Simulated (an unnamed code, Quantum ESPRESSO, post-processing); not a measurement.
# 2H-CrSe2, 1 layer in a field-effect set-up, part 4 of 7

Wanted: induced charge and band edges of 2H-CrSe2, 1 layer beside a charged plate.

Quantum ESPRESSO 7.5; plane-wave DFT, PBE, GBRV ultrasoft pseudopotentials; geometry by the unnamed code with PAW datasets.

So far. Step 3 (SCF with pw.x: neutral sheet, no gate): The run needed 20 iterations to bring the estimated error under 1e-07 Ry. Step 6 (Band structure: neutral sheet, no gate): Along this path the valence top lies at K and the conduction bottom at K.

**7. Ground state: charge 0.0178 e against a gate**

gate = .true. adds a charged plate at zgate that balances tot_charge; a barrier (block_1 to block_2, block_height) keeps the electrons off it, and dipfield leaves the far side free of field. Negative tot_charge adds electrons. The total energies that the log prints beside a gate are not used here.

File g1.in:

```
&control
  prefix = 'g1'
  outdir = './out'
  pseudo_dir = './pseudo'
  calculation = 'scf'
  tprnfor = .true.
  tefield = .true.
  dipfield = .true.
  gate = .true.
/
&system
  ibrav = 0
  nat = 3
  ntyp = 2
  ecutwfc = 40
  ecutrho = 200
  occupations = 'smearing'
  smearing = 'fd'
  degauss = 0.004
  edir = 3
  emaxpos = 0.217533
  eopreg = 0.01
  eamp = 0.0
  zgate = 0.229533
  block = .true.
  block_1 = 0.150384
  block_2 = 0.308682
  block_height = 2.0
  tot_charge = 0.0178
  nbnd = 19
/
&electrons
  conv_thr = 1e-07
  mixing_beta = 0.4
  electron_maxstep = 120
  mixing_mode = 'local-TF'
  startingpot = 'file'
/
ATOMIC_SPECIES
  Se  78.9710  se_pbe_v1.uspp.F.UPF
  Cr  51.9961  cr_pbe_v1.5.uspp.F.UPF
CELL_PARAMETERS angstrom
  3.20972043317278 0.00000000000000 -0.00000000000000
  -1.60486021658639 2.77969943417362 0.00000000000000
  -0.00000000000000 0.00000000000000 25.26872513370000
ATOMIC_POSITIONS crystal
  Se  0.333333333333 0.666666666667 0.437851645253
  Cr  -0.000000000000 -0.000000000000 0.500000043495
  Se  0.333333333333 0.666666666667 0.562148311252
K_POINTS automatic
  12 12 1 0 0 0
```

Launch:

```sh
cp -r out/g0.save out/g1.save
OMP_NUM_THREADS=1 mpirun -n 4 pw.x -nk 4 -in g1.in > g1.out
```

The log of the run:

```text
[banner, memory and clock lines left out]
Program PWSCF v.7.5 starts
[citation notice left out]

[...]
Message from routine setup:
[...]
bravais-lattice index     =            0
     lattice parameter (alat)  =       6.0655  a.u.
     unit-cell volume          =    1521.4055 (a.u.)^3
     number of atoms/cell      =            3
     number of atomic types    =            2
     number of electrons       =        25.98
     number of Kohn-Sham states=           19
     kinetic-energy cutoff     =      40.0000  Ry
     charge density cutoff     =     200.0000  Ry
     scf convergence threshold =      1.0E-07
     mixing beta               =       0.4000
     number of iterations used =            8  local-TF  mixing
     Exchange-correlation=  SLA  PW   PBX  PBC
                           (   1   4   3   4   0   0   0)

[...]
PseudoPot. # 1 for Se read from file:
     ./pseudo/se_pbe_v1.uspp.F.UPF
     Pseudo is Ultrasoft + core correction, Zval =  6.0
     Generated by new atomic code, or converted to UPF format
     Using radial grid of  877 points,  6 beta functions with:
                l(1) =   0
                l(2) =   0
                l(3) =   1
                l(4) =   1
                l(5) =   2
                l(6) =   2
     Q(r) pseudized with  8 coefficients,  rinner =    1.300   1.300   1.300
                                                       1.300   1.300

     PseudoPot. # 2 for Cr read from file:
     ./pseudo/cr_pbe_v1.5.uspp.F.UPF
     Pseudo is Ultrasoft + core correction, Zval = 14.0
     Generated by new atomic code, or converted to UPF format
     Using radial grid of  857 points,  6 beta functions with:
                l(1) =   0
                l(2) =   0
                l(3) =   1
                l(4) =   1
                l(5) =   2
                l(6) =   2
     Q(r) pseudized with  8 coefficients,  rinner =    0.950   0.950   0.950
                                                       0.950   0.950

     atomic species   valence    mass     pseudopotential
     Se                6.00    78.97100     Se( 1.00)
     Cr               14.00    51.99610     Cr( 1.00)

      6 Sym. Ops. (no inversion) found

                                    s                        frac. trans.

      isym =  1     identity

 cryst.   s( 1) = (     1          0          0      )
                  (     0          1          0      )
                  (     0          0          1      )

 cart.    s( 1) = (  1.0000000  0.0000000  0.0000000 )
                  (  0.0000000  1.0000000  0.0000000 )
                  (  0.0000000  0.0000000  1.0000000 )

      isym =  2     120 deg rotation - cryst. axis [0,0,1]

 cryst.   s( 2) = (     0          1          0      )
                  (    -1         -1          0      )
                  (     0          0          1      )

 cart.    s( 2) = ( -0.5000000 -0.8660254  0.0000000 )
                  (  0.8660254 -0.5000000  0.0000000 )
                  (  0.0000000  0.0000000  1.0000000 )

      isym =  3     120 deg rotation - cryst. axis [0,0,-1]

 cryst.   s( 3) = (    -1         -1          0      )
                  (     1          0          0      )
                  (     0          0          1      )

 cart.    s( 3) = ( -0.5000000  0.8660254  0.0000000 )
                  ( -0.8660254 -0.5000000  0.0000000 )
                  (  0.0000000  0.0000000  1.0000000 )

      isym =  4     inv. 180 deg rotation - cart. axis [1,0,0]

 cryst.   s( 4) = (    -1          0          0      )
                  (     1          1          0      )
                  (     0          0          1      )

 cart.    s( 4) = ( -1.0000000  0.0000000  0.0000000 )
                  (  0.0000000  1.0000000  0.0000000 )
                  (  0.0000000  0.0000000  1.0000000 )

      isym =  5     inv. 180 deg rotation - cryst. axis [0,1,0]

 cryst.   s( 5) = (     1          1          0      )
                  (     0         -1          0      )
                  (     0          0          1      )

 cart.    s( 5) = (  0.5000000  0.8660254  0.0000000 )
                  (  0.8660254 -0.5000000  0.0000000 )
                  (  0.0000000  0.0000000  1.0000000 )

      isym =  6     inv. 180 deg rotation - cryst. axis [1,1,0]

 cryst.   s( 6) = (     0         -1          0      )
                  (    -1          0          0      )
                  (     0          0          1      )

 cart.    s( 6) = (  0.5000000 -0.8660254  0.0000000 )
                  ( -0.8660254 -0.5000000  0.0000000 )
                  (  0.0000000  0.0000000  1.0000000 )

[...]
number of k points=    19  Fermi-Dirac smearing, width (Ry)=  0.0040
[...]
Dense  grid:    72821 G-vectors     FFT dimensions: (  27,  27, 216)

     Smooth grid:    51961 G-vectors     FFT dimensions: (  25,  25, 200)

     Adding charged plate to compensate the charge of the system - add_gatefield
     see PRB 89, 245406 (2014), works only for 2D systems perpendicular to z
                                i.e. 3rd lattice vector is (0,0,c)

        prefactor of the potential in [Ha a.u.]:     0.003510
               position of the gate within cell:     0.22953
         ion-gate + gate-gate contribution to the total energy:     1.705272
                         gate-gate contribution:     0.000497

[...]
Dipole                0.1054 Ry au,          0.2679 Debye
[...]
total energy              =    -261.34403161 Ry
     estimated scf accuracy    <       0.00015039 Ry

     iteration #  6     ecut=    40.00 Ry     beta= 0.40
[...]
[...]
------------------
[...]
negative rho (up, down):  3.443E-03 0.000E+00

[...]
Dipole                0.0960 Ry au,          0.2440 Debye
[...]
total energy              =    -261.34406732 Ry
     estimated scf accuracy    <       0.00007620 Ry

[...]
iteration # 10     ecut=    40.00 Ry     beta= 0.40
[...]
[...]
------------------
[...]
negative rho (up, down):  3.655E-03 0.000E+00

[...]
Dipole                0.1310 Ry au,          0.3331 Debye
[...]
total energy              =    -261.34408183 Ry
     estimated scf accuracy    <       0.00000499 Ry

     iteration # 11     ecut=    40.00 Ry     beta= 0.40
[...]
[...]
------------------
[...]
negative rho (up, down):  3.760E-03 0.000E+00

[...]
Dipole                0.1329 Ry au,          0.3377 Debye
[...]
total energy              =    -261.34408261 Ry
     estimated scf accuracy    <       0.00000127 Ry

     iteration # 12     ecut=    40.00 Ry     beta= 0.40
[...]
[...]
------------------
[...]
negative rho (up, down):  3.805E-03 0.000E+00

[...]
Dipole                0.1338 Ry au,          0.3402 Debye
[...]
total energy              =    -261.34408272 Ry
     estimated scf accuracy    <       0.00000023 Ry

     iteration # 13     ecut=    40.00 Ry     beta= 0.40
[...]
[...]
------------------
[...]
negative rho (up, down):  3.803E-03 0.000E+00

[...]
Dipole                0.1337 Ry au,          0.3397 Debye
[...]
End of self-consistent calculation

          k = 0.0000 0.0000 0.0000 (  6397 PWs)   bands (ev):

   -73.2959 -44.6640 -44.6173 -44.6173 -16.4388 -15.3590  -7.2056  -3.5823
    -3.3974  -3.3974  -2.6334  -2.6334  -1.9200   1.0741   1.0741   1.2073
     1.2073   2.8580   3.3608

     occupation numbers
     1.0000   1.0000   1.0000   1.0000   1.0000   1.0000   1.0000   1.0000
     1.0000   1.0000   1.0000   1.0000   0.9821   0.0000   0.0000   0.0000
     0.0000   0.0000   0.0000

          k = 0.0000 0.0962 0.0000 (  6469 PWs)   bands (ev):

   -73.2954 -44.6631 -44.6224 -44.6185 -16.3389 -15.2798  -7.0990  -3.6908
    -3.6434  -3.3424  -2.7518  -2.6235  -1.9415   0.6587   0.7285   1.0200
     1.1201   3.0116   3.5043

     occupation numbers
     1.0000   1.0000   1.0000   1.0000   1.0000   1.0000   1.0000   1.0000
     1.0000   1.0000   1.0000   1.0000   0.9879   0.0000   0.0000   0.0000
     0.0000   0.0000   0.0000

[...]
the Fermi energy is    -1.7022 ev

!    total energy              =    -261.34408280 Ry
     estimated scf accuracy    <       0.00000008 Ry
     smearing contrib. (-TS)   =      -0.00026104 Ry
     internal energy E=F+TS    =    -261.34382176 Ry

     The total energy is F=E-TS. E is the sum of the following terms:
     one-electron contribution =   -1586.07457986 Ry
     hartree contribution      =     792.71592416 Ry
     xc contribution           =     -81.87440440 Ry
     ewald contribution        =     612.18381851 Ry
     electric field correction =       0.00014754 Ry
     gate field correction     =       1.70527228 Ry

     convergence has been achieved in  13 iterations

     negative rho (up, down):  3.803E-03 0.000E+00

     Forces acting on atoms (cartesian axes, Ry/au):

     atom    1 type  1   force =     0.00000000    0.00000000   -0.00116011
     atom    2 type  2   force =     0.00000000    0.00000000    0.00071203
     atom    3 type  1   force =     0.00000000    0.00000000    0.00044807
     The non-local contrib.  to forces
     atom    1 type  1   force =     0.00000000    0.00000000    0.30763931
     atom    2 type  2   force =     0.00000000   -0.00000000    0.00052404
     atom    3 type  1   force =     0.00000000    0.00000000   -0.29760739
     The ionic contribution  to forces
     atom    1 type  1   force =     0.00000000   -0.00000000  -37.22761445
     atom    2 type  2   force =    -0.00000000    0.00000000    0.00000859
     atom    3 type  1   force =     0.00000000   -0.00000000   37.22760586
     The local contribution  to forces
     atom    1 type  1   force =     0.00000000   -0.00000000   36.99057701
     atom    2 type  2   force =     0.00000000    0.00000000    0.07609336
     atom    3 type  1   force =     0.00000000   -0.00000000  -36.93428526
     The core correction contribution to forces
     atom    1 type  1   force =    -0.00000000    0.00000000   -0.03323003
     atom    2 type  2   force =     0.00000000    0.00000000    0.00013784
     atom    3 type  1   force =    -0.00000000    0.00000000    0.03211274
     The Hubbard contrib.    to forces
     atom    1 type  1   force =     0.00000000    0.00000000    0.00000000
     atom    2 type  2   force =     0.00000000    0.00000000    0.00000000
     atom    3 type  1   force =     0.00000000    0.00000000    0.00000000
     The SCF correction term to forces
     atom    1 type  1   force =     0.00000000   -0.00000000   -0.00061378
     atom    2 type  2   force =    -0.00000001   -0.00000002    0.00007651
     atom    3 type  1   force =    -0.00000001   -0.00000001    0.00006880

     Gate contribution to forces:
     atom    1 type  1   force =    -0.00000000   -0.00000000   -0.02457293
     atom    2 type  2   force =    -0.00000000   -0.00000000   -0.04512011
     atom    3 type  1   force =    -0.00000000   -0.00000000   -0.01410146

     Total force =     0.001433     Total SCF correction =     0.000622
     SCF correction compared to forces is large: reduce conv_thr to get better values

[...]
```

Read from the output:

- Fermi energy: -1.702 eV

The run needed 13 iterations to bring the estimated error under 1e-07 Ry.

**8. Density by pp.x**

File g1.rho.in:

```
&inputpp
  prefix = 'g1'
  outdir = './out'
  filplot = 'g1.rho.dat'
  plot_num = 0
/
```

Launch:

```sh
OMP_NUM_THREADS=1 mpirun -n 4 pp.x -in g1.rho.in > g1.rho.out
```

This step gave:

| Quantity | Value |
| --- | --- |
| electrons by integration | 25.98 e |

The density integrates to 25.982 electrons, as the 25.98 of the input ask.

**9. Potential by pp.x**

The potential should show the barrier, the kink at the plate, the step of the dipole correction and a flat far side.

File g1.pot.in:

```
&inputpp
  prefix = 'g1'
  outdir = './out'
  filplot = 'g1.pot.dat'
  plot_num = 11
/
```

Launch:

```sh
OMP_NUM_THREADS=1 mpirun -n 4 pp.x -in g1.pot.in > g1.pot.out
```

The log of the run:

```text
[banner, memory and clock lines left out]
Program POST-PROC v.7.5 starts
[citation notice left out]

[...]
./out/g1.save/

[...]
negative rho (up, down):  3.803E-03 0.000E+00

     Adding external electric field

     Computed dipole along edir(3) :
        Dipole                0.1337 Ry au,          0.3397 Debye
        Dipole field          0.0011 Ry au,

        Potential amp.       -0.1044 Ry
        Total length         47.2735 bohr

     Calling punch_plot, plot_num =  11

     Adding external electric field

     Computed dipole along edir(3) :
        Dipole                0.1337 Ry au,          0.3397 Debye
        Dipole field          0.0011 Ry au,

        Potential amp.       -0.1044 Ry
        Total length         47.2735 bohr

     Writing data to file  g1.pot.dat
     Message from routine chdens:
     namelist plot not found or invalid, exiting
```

Electrostatic potential energy of an electron, with the sawtooth; zero at the Fermi level. The potential energy, planar mean by z:

| z (Å) | potential energy, planar mean (eV) |
| --- | --- |
| 0.0 | 5.21 |
| 0.5 | 5.21 |
| 1.0 | 5.21 |
| 1.5 | 5.21 |
| 2.0 | 5.21 |
| 2.5 | 5.21 |
| 3.0 | 5.21 |
| 3.5 | 5.21 |
| 4.0 | 25.9 |
| 4.5 | 32.4 |
| 5.0 | 32.4 |
| 5.5 | 32.4 |
| 6.0 | 33.8 |
| 6.5 | 33.6 |
| 7.0 | 33.4 |
| 7.5 | 32.6 |
| 8.0 | 5.84 |
| 8.5 | 5.65 |
| 9.0 | 5.40 |
| 9.5 | 4.83 |
| 10.0 | 2.83 |
| 10.5 | -5.39 |
| 11.0 | -17.1 |
| 11.5 | -10.5 |
| 12.0 | -5.70 |
| 12.5 | -15.8 |
| 13.0 | -11.0 |
| 13.5 | -5.41 |
| 14.0 | -15.6 |
| 14.5 | -13.1 |
| 15.0 | -0.185 |
| 15.5 | 3.97 |
| 16.0 | 4.93 |
| 16.5 | 5.14 |
| 17.0 | 5.19 |
| 17.5 | 5.20 |
| 18.0 | 5.20 |
| 18.5 | 5.21 |
| 19.0 | 5.21 |
| 19.5 | 5.21 |
| 20.0 | 5.21 |
| 20.5 | 5.21 |
| 21.0 | 5.21 |
| 21.5 | 5.21 |
| 22.0 | 5.21 |
| 22.5 | 5.21 |
| 23.0 | 5.21 |
| 23.5 | 5.21 |
| 24.0 | 5.21 |
| 24.5 | 5.21 |
| 25.0 | 5.21 |

**10. Induced charge**

Table of planar mean by z:

z (Å), planar mean (e/Å³) and a bar from the least value:
```
      5.0    0.00000 #######################
      5.5    0.00000 #######################
      6.0    0.00000 #######################
      6.5    0.00000 #######################
      7.0   -0.00002 #######################
      7.5   -0.00006 ######################
      8.0   -0.00012 #####################
      8.5   -0.00023 ###################
      9.0   -0.00047 ##############
      9.5   -0.00091 ######
     10.0   -0.00121 
     10.5   -0.00051 ##############
     11.0   -0.00031 #################
     11.5   -0.00021 ###################
     12.0    0.00035 ##############################
     12.5   -0.00047 ##############
     13.0    0.00017 ###########################
     13.5    0.00004 ########################
     14.0    0.00001 #######################
     14.5   -0.00003 #######################
     15.0    0.00000 #######################
     15.5    0.00001 ########################
     16.0    0.00001 #######################
     16.5    0.00000 #######################
     17.0    0.00000 #######################
     17.5    0.00000 #######################
     18.0    0.00000 #######################
     18.5    0.00000 #######################
```

The running integral, electrons below z by z:

| z (Å) | running integral, electrons below z (e/Å²) |
| --- | --- |
| 5 | -4.2e-8 |
| 6 | -5.5e-7 |
| 7 | -7.9e-6 |
| 8 | -8.0e-5 |
| 9 | -3.5e-4 |
| 10 | -0.00129 |
| 11 | -0.00187 |
| 12 | -0.00193 |
| 13 | -0.00204 |
| 14 | -0.00199 |
| 15 | -0.00201 |
| 16 | -0.00200 |
| 17 | -0.00200 |
| 18 | -0.00200 |
| 19 | -0.00200 |
| 20 | -0.00200 |
| 21 | -0.00200 |
| 22 | -0.00200 |
| 23 | -0.00200 |
| 24 | -0.00200 |
| 25 | -0.00200 |

[end of part 4 of 7]

[Logs are printed without paths, hosts, clocks, repeated set-up lines and the standing remarks that a program may print on its own settings, such as how far it seeks lower states.]

[Hosts, paths, dates, database ids (printed as entryN), source tags and the programs' standing remarks are cut or masked in the printed files.]

[Maps of the electrostatic potential energy from the unnamed code leave out the sawtooth potential of an applied field or a dipole correction, so their vacuum need not be flat; planar profiles and work functions include it.]
